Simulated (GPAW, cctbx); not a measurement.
# Reading charge transfer from structure factors

ZrCd2Pb2, P4/mbm (no. 127), a = 8.1887 Å, b = 8.1887 Å, c = 3.8647 Å, α = 90.00°, β = 90.00°, γ = 90.00°.

| atom | mult. | x | y | z |
| --- | --- | --- | --- | --- |
| Pb1 | 4 | 0.8406 | 0.6594 | 1/2 |
| Cd1 | 4 | 0.6423 | 0.8577 | 0 |
| Zr1 | 2 | 1/2 | 1/2 | 1/2 |

The cell comes from substitution in a known structure type and wasn't matched to any measured phase.

Absolute values of the static structure factors of the conventional cell from DFT (PBE, GPAW) against free spherical atoms, in electrons:

```
hkl  d (Å)  free atoms  crystal
110  5.790       88.37    88.09
200  4.094       94.37    94.33
001  3.865      198.01   198.68
210  3.662       98.31    98.61
111  3.215       47.15    46.97
220  2.895      123.21   122.77
201  2.810       19.93    20.15
211  2.658      336.22   335.89
310  2.590      301.23   300.55
221  2.317      102.06   101.74
```

**Question.** Which way does charge move, and which reflections show it best?

Project each element's phase sum on the total phase. At low angle |F| should rise if density moves to atoms that scatter in phase and fall if it moves to atoms that scatter against it.

| hkl | Pb in phase | Cd in phase | Zr in phase | change (e) | (%) |
| --- | --- | --- | --- | --- | --- |
| 110 | +1.2 | +1.6 | -2.0 | -0.28 | -0.3 |
| 200 | +1.7 | +0.9 | -2.0 | -0.05 | 0.0 |
| 001 | +4.0 | -4.0 | +2.0 | +0.67 | +0.3 |
| 210 | +3.1 | -3.0 | 0.0 | +0.30 | +0.3 |
| 111 | -1.2 | +1.6 | +2.0 | -0.17 | -0.4 |
| 220 | +0.7 | +0.2 | +2.0 | -0.44 | -0.4 |
| 201 | +1.7 | -0.9 | -2.0 | +0.22 | +1.1 |
| 211 | +3.1 | +3.0 | 0.0 | -0.33 | -0.1 |

Low-angle reflections that set elements apart and change by more than 0.05 e: 110, 001, 210, 111, 220, 201 and 211. The real-space density gives Voronoi charges Pb -0.12, Cd +0.12, Zr 0.00 e. The signs that these charges predict hold for 110, 001, 210, 111 and 201 and fail for 220 and 211, so the simple rule can't give the direction here. The reflections see the density near the nuclei and the atoms' change of size and shape; Voronoi cells count what crosses the midplanes.

Run times and hardware (ZrCd2Pb2), on shared hosts:

| program | run | level | atoms | k-mesh | cutoff | hardware | wall time |
| --- | --- | --- | --- | --- | --- | --- | --- |
| GPAW | relaxation | PBE | 10 | 5×3×3 | 570 eV | 4 MPI ranks of Arm Neoverse V1 | 22 min |
| GPAW | SCF and density | PBE | 10 | 6×3×3 | 450 eV | 4 MPI ranks of Arm Neoverse V1 | 48 s |
| cctbx | structure factors | – | – | – | – | 1 thread of Arm Neoverse V1 | 0.34 s |

Each time is that of one step. Some steps read the files of earlier runs, which need not all be listed here.

[Outputs are excerpts: Python notices, other lines and further rows are left out; steps that failed or that the build refused (PBEsol, TPSS) are not shown.]

[Logs are printed without paths, hosts, clocks, repeated set-up lines and the standing remarks that a program may print on its own settings, such as how far it seeks lower states.]
